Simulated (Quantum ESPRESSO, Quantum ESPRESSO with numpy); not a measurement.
## What limits the mobility in SnI2 (invented, fluorite type)

Aim: how strongly do carriers in SnI2 (invented, fluorite type) couple to the lattice, and what mobility can be expected? The cell was relaxed beforehand at this level; its volume lies 5.0 % over that of the starting entry.

Calculated with Quantum ESPRESSO 7.5; DFT PBEsol, scalar-relativistic, plane waves, PseudoDojo norm-conserving pseudopotentials.

### 1. The structure

Symmetry: Fm-3m, No. 225, cubic system. The conventional cell has a = 7.690 Å, b = 7.690 Å, c = 7.690 Å, α = 90.00°, β = 90.00°, γ = 90.00°. Nearest to Sn lie 8 I at 3.33 Å. I has 4 Sn at 3.33 Å nearest. Farther neighbours and most contacts between anions are not listed.

### 2. Ground state

The self-consistent density of the unstrained cell, on which its band runs build.

scf.in reads:

```
&CONTROL
  calculation = 'scf'
  prefix      = 'x'
  outdir      = './tmp'
  pseudo_dir  = './pseudo'
  tprnfor     = .true.
  tstress     = .true.
/
&SYSTEM
  ibrav       = 0
  nat         = 3
  ntyp        = 2
  ecutwfc     = 72.0
  occupations = 'fixed'
  nbnd        = 16
/
&ELECTRONS
  conv_thr         = 1.0d-12
  mixing_beta      = 0.7
  electron_maxstep = 100
/
ATOMIC_SPECIES
 Sn    118.7100  Sn.upf
 I     126.9045  I.upf
CELL_PARAMETERS angstrom
     0.000000000    3.845065202    3.845065202
     3.845065202    0.000000000    3.845065202
     3.845065202    3.845065202    0.000000000
ATOMIC_POSITIONS crystal
 Sn     0.000000000   0.000000000   0.000000000
 I      0.250000000   0.250000000   0.250000000
 I      0.750000000   0.750000000   0.750000000
K_POINTS automatic
 6 6 6 0 0 0
```

On the command line:

```console
$ OMP_NUM_THREADS=1 mpirun -n 4 pw.x -nk 4 -in scf.in > scf.out
```

Output:

```text
Program PWSCF v.7.5

     This program is part of the open-source Quantum ESPRESSO suite
     for quantum simulation of materials; please cite
         "P. Giannozzi et al., J. Phys.:Condens. Matter 21 395502 (2009);
         "P. Giannozzi et al., J. Phys.:Condens. Matter 29 465901 (2017);
         "P. Giannozzi et al., J. Chem. Phys. 152 154105 (2020);
     in publications or presentations arising from this work. More details at

     Message from routine setup:
[...]
Total force =     0.000000     Total SCF correction =     0.000000

     Computing stress (Cartesian axis) and pressure

          total   stress  (Ry/bohr**3)                   (kbar)     P=        0.26
   0.00000175  -0.00000000  -0.00000000            0.26       -0.00       -0.00
  -0.00000000   0.00000175  -0.00000000           -0.00        0.26       -0.00
  -0.00000000  -0.00000000   0.00000175           -0.00       -0.00        0.26

     Writing all to output data dir ./tmp/x.save/ :
     XML data file, charge density, pseudopotentials, collected wavefunctions

   JOB DONE.
[key lines of the parts left out:]
!    total energy              =    -209.14837224 Ry
convergence has been achieved in  13 iterations
```

Wall time 18 s (4 MPI ranks of Arm Neoverse V1, shared host); peak memory 0.12 GiB; 70 s of CPU time.

This step gave:

```
free energy                  : -2845.6086 eV
energy per atom              : -948.5362 eV
volume per atom              : 37.90 Å³
pressure                     : 0.02600 GPa
gap on the ground-state mesh : 1.348 eV
```

At this level the gap is 1.35 eV on the k-mesh of the self-consistent run, which can miss the band edges.

### 3. Effective masses

The curvature is taken from levels at small steps around each extremum, in 13 directions and at two step lengths.

bands.in reads:

```
&CONTROL
  verbosity = 'high'
  calculation = 'bands'
  prefix      = 'x'
  outdir      = './tmp'
  pseudo_dir  = './pseudo'
/
&SYSTEM
  nbnd = 23
  ibrav       = 0
  nat         = 3
  ntyp        = 2
  ecutwfc     = 72.0
  occupations = 'fixed'
/
&ELECTRONS
  diago_full_acc = .true.
  diago_thr_init = 1.0d-9
  conv_thr         = 1.0d-12
  mixing_beta      = 0.7
  electron_maxstep = 100
/
ATOMIC_SPECIES
 Sn    118.7100  Sn.upf
 I     126.9045  I.upf
CELL_PARAMETERS angstrom
     0.000000000    3.845065202    3.845065202
     3.845065202    0.000000000    3.845065202
     3.845065202    3.845065202    0.000000000
ATOMIC_POSITIONS crystal
 Sn     0.000000000   0.000000000   0.000000000
 I      0.250000000   0.250000000   0.250000000
 I      0.750000000   0.750000000   0.750000000
K_POINTS crystal
 159
   0.000000000  0.223004719  0.223004719 1
   0.000000000  0.247483165  0.247483165 1
   0.024478445  0.223004719  0.247483165 1
   0.024478445  0.247483165  0.223004719 1
   0.017308875  0.240313594  0.257622469 1
  -0.017308875  0.240313594  0.223004719 1
   0.017308875  0.257622469  0.240313594 1
  -0.017308875  0.223004719  0.240313594 1
      [... 151 more points cut here ...]
```

On the command line:

```console
$ OMP_NUM_THREADS=1 mpirun -n 4 pw.x -nk 4 -in bands.in > bands.out
```

Output:

```text
[banner, memory and clock lines left out]
Program PWSCF v.7.5

     Atomic positions and unit cell read from directory:
     ./tmp/x.save/

     Message from routine setup:
     using ibrav=0 with symmetry is DISCOURAGED, use correct ibrav instead

     G-vector sticks info

     bravais-lattice index     =            0
     lattice parameter (alat)  =      10.2758  a.u.
     unit-cell volume          =     767.2515 (a.u.)^3
     number of atoms/cell      =            3
     number of atomic types    =            2
     number of electrons       =        28.00
[...]
k = 0.3154 0.0346-0.0000 (  7909 PWs)   bands (ev):

[...]
7.3828  10.6226  11.3019  11.9064  13.5397  13.5745  14.3025

          k = 0.3154-0.0000 0.0346 (  7909 PWs)   bands (ev):

[...]
7.3828  10.6226  11.3019  11.9064  13.5397  13.5745  14.3025

     [... levels at further points cut ...]
          k =-0.3136-0.3935 0.3136 (  7913 PWs)   bands (ev):

   -16.3959 -16.3957 -16.3957 -16.3937 -16.3937  -7.2154  -7.1170  -1.5985
     2.0123   2.0425   2.1948   2.9498   3.0041   4.5321   7.7214   7.7507
     8.4466  10.8197  11.6317  11.8682  13.6853  13.9594  14.4340

     XML data file, pseudopotentials, collected wavefunctions
```

It took 86 s on 4 MPI ranks; peak memory 0.08 GiB; 5.7 min of CPU time.

This step gave:

* gap: 1.306 eV
* least direct gap at the extrema: 1.706 eV

Principal masses from central differences at 0.008 and 0.03 1/Å; none where several bands meet, where no mass tensor could be fitted or where the gap at the point is too small for a parabola; 0.04 and 0.08 1/Å away from Γ, extrapolated to zero step, since the plane-wave count jumps with k. Band extrema:

```csv
band,point,k1,k2,k3,valleys in the zone,degeneracy,E - E_VBM (eV),direct gap there (eV),m1 (m_e),m2 (m_e),m3 (m_e),DOS mass of one valley (m_e),conductivity mass (m_e),non-parabolicity (1/eV)
conduction,Γ-X 0.45,0,0.223,0.223,6,1,1.306,2.243,0.253,0.253,0.758,0.365,0.325,-
valence,X,0,0.5,0.5,3,1,0,1.706,0.269,2.49,2.49,1.19,0.665,-
valence,L,0,0,0.5,4,1,-0.2293,3.161,0.569,0.569,2.37,0.916,0.762,-
```

The refined gap is 1.306 eV, 43 meV under the value on the ground-state mesh, which misses an extremum. Spin–orbit coupling is left out, and with these heavy atoms it can move the edges and change the masses.

### 4. Deformation potentials

Levels of different cells share no zero. Differences between bands need none; single edges are taken against the potential at the nuclei and a deep semicore band.

This step: DFT PBEsol, scalar-relativistic, plane waves, PseudoDojo norm-conserving pseudopotentials (Quantum ESPRESSO with numpy post-processing).

Numbers from this step:

| Property | Result |
| --- | --- |
| bulk modulus | 31.4 GPa |
| conduction volume potential | 1.82 eV, from the deepest semicore band |
| valence volume potential | 0.584 eV, from the deepest semicore band |
| C11 | 65 GPa |
| C12 | 14.5 GPa |
| C44 | 2.5 GPa |
| Ξu of the Δ valleys | 2.538 eV, Herring-Vogt Xi_u of that conduction valley |
| effective acoustic potentials | 2.71 eV, electrons, as the scattering model takes them: the volume part, with a shear part where a uniaxial potential or b and d were obtained; below cubic symmetry the r.m.s. over the strain directions that were run, each counted once |
| volume deformation potential of the gap | 1.236 eV, dE_gap/dlnV |
| pressure coefficient of the gap | -39.4 meV/GPa |

Central differences at +-0.01; hydro per unit volume strain; trig: xy = yz = xz; mean over a degenerate set; potential at the nuclei: smooth potential under a Gaussian of 0.2 Å, mean over atoms; neither reference gives absolute potentials. Deformation, by row:

```csv
strain,band,point,kx (Å⁻¹),ky (Å⁻¹),kz (Å⁻¹),"dE/d(strain), from the electrostatic potential at the nuclei (eV)",the same from the deepest semicore band (eV),lowest branch less the mean (eV),highest branch less the mean (eV)
hydro,conduction,Γ-X 0.45,0.364,0,0,-0.037,1.82,-,-
hydro,valence,X,-0.817,0,0,-1.273,0.584,-,-
zz,conduction,Γ-X 0.45,0.364,0,0,-0.882,0.987,-,-
zz,conduction,Γ-X 0.45,0,0,0.364,1.656,3.525,-,-
zz,valence,X,-0.817,0,0,1.243,3.112,-,-
zz,valence,X,0,0,-0.817,-6.304,-4.435,-,-
trig,conduction,Γ-X 0.45,0.364,0,0,-0.031,-0.08,-,-
trig,valence,X,-0.817,0,0,-0.063,-0.113,-,-
```

One per cent more volume, by uniform scaling, moves the gap of 1.31 eV by +12 meV.

### 5. Zone-centre phonons and dielectric response

Polar scattering is set by the two dielectric constants and the longitudinal optical modes, which linear response at the zone centre gives.

This step: DFT PBEsol, scalar-relativistic, plane waves, PseudoDojo norm-conserving pseudopotentials (Quantum ESPRESSO 7.5).

ph.in reads:

```
phonons
&INPUTPH
  prefix = 'x'
  outdir = './tmp'
  fildyn = 'g.dyn'
  tr2_ph = 1.0d-16
  epsil  = .true.
/
0.000000000 0.000000000 0.000000000
```

scf.in is that of step 2.

On the command line:

```console
$ OMP_NUM_THREADS=1 mpirun -n 4 ph.x -nk 4 -in ph.in > ph.out
```

Output:

```text
[banner, memory and clock lines left out]
Program PHONON v.7.5

     ./tmp/x.save/

     IMPORTANT: XC functional enforced from input :
     Exchange-correlation= PBESOL
                           (   1   4  10   8   0   0   0)
     Any further DFT definition will be discarded
     Please, verify this is what you really want

     G-vector sticks info

     Reading collected, re-writing distributed wavefunctions in ./tmp/

     Number and degeneracy of irreps per q-point
       N         xq(1)         xq(2)         xq(3)   N irreps
[...]
freq (    1) =      -0.041858 [THz] =      -1.396241 [cm-1]
     freq (    2) =      -0.041858 [THz] =      -1.396241 [cm-1]
     freq (    3) =      -0.041858 [THz] =      -1.396241 [cm-1]
[...]
freq (    8) =       2.690552 [THz] =      89.747161 [cm-1]
     freq (    9) =       2.690552 [THz] =      89.747161 [cm-1]
 **************************************************************************

     Mode symmetry, O_h (m-3m)  point group:

     freq (   1-   3) =         -1.4  [cm-1]   --> T_1u G_15  G_4- I
     freq (   4-   6) =         39.5  [cm-1]   --> T_1u G_15  G_4- I
     freq (   7-   9) =         89.7  [cm-1]   --> T_2g G_25' G_5+ R
```

The job ended after 6.5 min (4 MPI ranks; peak memory 0.23 GiB).

ε∞:

```
8.86 0.00 0.00
0.00 8.86 0.00
0.00 0.00 8.86
```

Born charge (rows field, columns displacement), before the sum rule (e), principal values of the symmetric part by kind of site:

```csv
atom,atoms with these values,low,middle,high,mean
Sn1,1,4.45,4.45,4.45,4.45
I2,2,-2.23,-2.23,-2.23,-2.23
```

In full for I2:

```
-2.23  0.00  0.00
 0.00 -2.23  0.00
 0.00  0.00 -2.23
```

Normalised displacements of the dynamical-matrix file; no sum rule. The modes at Γ (shares of kinetic energy by element, %):

```csv
mode,frequency (cm⁻¹),symmetry,Sn %,I %
1,-1.4,T_1u G_15 G_4- I,32,68
2,-1.4,T_1u G_15 G_4- I,32,68
3,-1.4,T_1u G_15 G_4- I,32,68
4,39.5,T_1u G_15 G_4- I,68,32
5,39.5,T_1u G_15 G_4- I,68,32
6,39.5,T_1u G_15 G_4- I,68,32
7,89.7,T_2g G_25' G_5+ R,0,100
8,89.7,T_2g G_25' G_5+ R,0,100
9,89.7,T_2g G_25' G_5+ R,0,100
```

Displacements in mode 5 (39.5 cm⁻¹), the largest set to 1:
```
Sn1 -0.92 -0.70 -1.00
I2   0.44  0.33  0.47
I3   0.44  0.33  0.47
```

Displacements in mode 8 (89.7 cm⁻¹), the largest set to 1:
```
Sn1  0.00  0.00  0.00
I2   1.00  0.35 -0.34
I3  -1.00 -0.35  0.34
```

The ε∞ is isotropic, 8.86. Mean Born charge (rows field, columns displacement), before the sum rule: Sn1 4.45, I2 -2.23 e.

### 6. Modes, infrared intensities and the static constant

The dynamical matrix is diagonalised with the sum rule, and the modes' dipoles give the ionic part of the static constant.

dynmat.in reads:

```
&INPUT
  fildyn = 'g.dyn'
  asr    = 'simple'
  fileig = 'dynmat.eig'
  lperm  = .true.
/
```

On the command line:

```console
$ dynmat.x -in dynmat.in > dynmat.out
```

Output:

```text
[banner, memory and clock lines left out]
Program DYNMAT v.7.5

     Reading Dynamical Matrix from file g.dyn
     ...Force constants read
     ...epsilon and Z* read
     A direction for q was not specified:TO-LO splitting will be absent

     Polarizability (A^3 units)
     multiply by 0.276163 for Clausius-Mossotti correction
        71.142267    0.000000    0.000000
         0.000000   71.142267    0.000000
        -0.000000    0.000000   71.142267

     IR activities are in (D/A)^2/amu units

# mode   [cm-1]    [THz]      IR
    1     -0.00   -0.0000    0.0000
[...]
... with zone-center polar mode contributions
[...]
0.000000   76.597077    0.000000
         0.000000    0.000000   76.597077

00    -0.000000   0.000000   )
 (  0.000000   0.000000    -0.000000   0.000000    -0.707107   0.000000   )
 ( -0.000000   0.000000     0.000000   0.000000     0.707107   0.000000   )
     freq (    9) =       2.689947 [THz] =      89.726965 [cm-1]
 ( -0.000000   0.000000    -0.000000   0.000000     0.000000   0.000000   )
 (  0.004650   0.000000    -0.707091   0.000000    -0.000000   0.000000   )
 ( -0.004650   0.000000     0.707091   0.000000    -0.000000   0.000000   )
 **************************************************************************
```

Run time: 0.46 s. Hardware: 1 thread; peak memory 0.22 GiB.

Unit eigenvectors of the mass-weighted matrix after the sum rule; no LO-TO term. Modes at Γ, with each element's share of the kinetic energy:

```csv
mode,frequency (cm⁻¹),symmetry,Sn %,I %
1,0.0,T_1u G_15 G_4- I,32,68
2,0.0,T_1u G_15 G_4- I,32,68
3,0.0,T_1u G_15 G_4- I,32,68
4,39.6,T_1u G_15 G_4- I,68,32
5,39.6,T_1u G_15 G_4- I,68,32
6,39.6,T_1u G_15 G_4- I,68,32
7,89.7,T_2g G_25' G_5+ R,0,100
8,89.7,T_2g G_25' G_5+ R,0,100
9,89.7,T_2g G_25' G_5+ R,0,100
```

Each mode apart, no LO-TO term. Infrared lines, with heights relative to the strongest:

```csv
position (cm⁻¹),lines merged,label,"IR intensity, relative"
40,3,T_1u G_15 G_4- I,100
90,3,T_2g G_25' G_5+ R,0.0
```

ε₀ (ions relaxed, fixed cell):

```
76.60  0.00  0.00
 0.00 76.60  0.00
 0.00  0.00 76.60
```

The highest mode in this list at Γ, 89.7 cm⁻¹, is mostly motion of I (100 % of the kinetic energy). The infrared spectrum is led by the line at 40 cm⁻¹ (T_1u G_15 G_4- I).

(Continued in part 2 of 2.)

[Launcher and loader lines and one remark on files are left out of these logs.]

[Logs are printed without paths, hosts, clocks, repeated set-up lines and the standing remarks that a program may print on its own settings, such as how far it seeks lower states.]

[Hosts, paths, dates, database ids (printed as entryN), source tags and the programs' standing remarks are cut or masked in the printed files.]
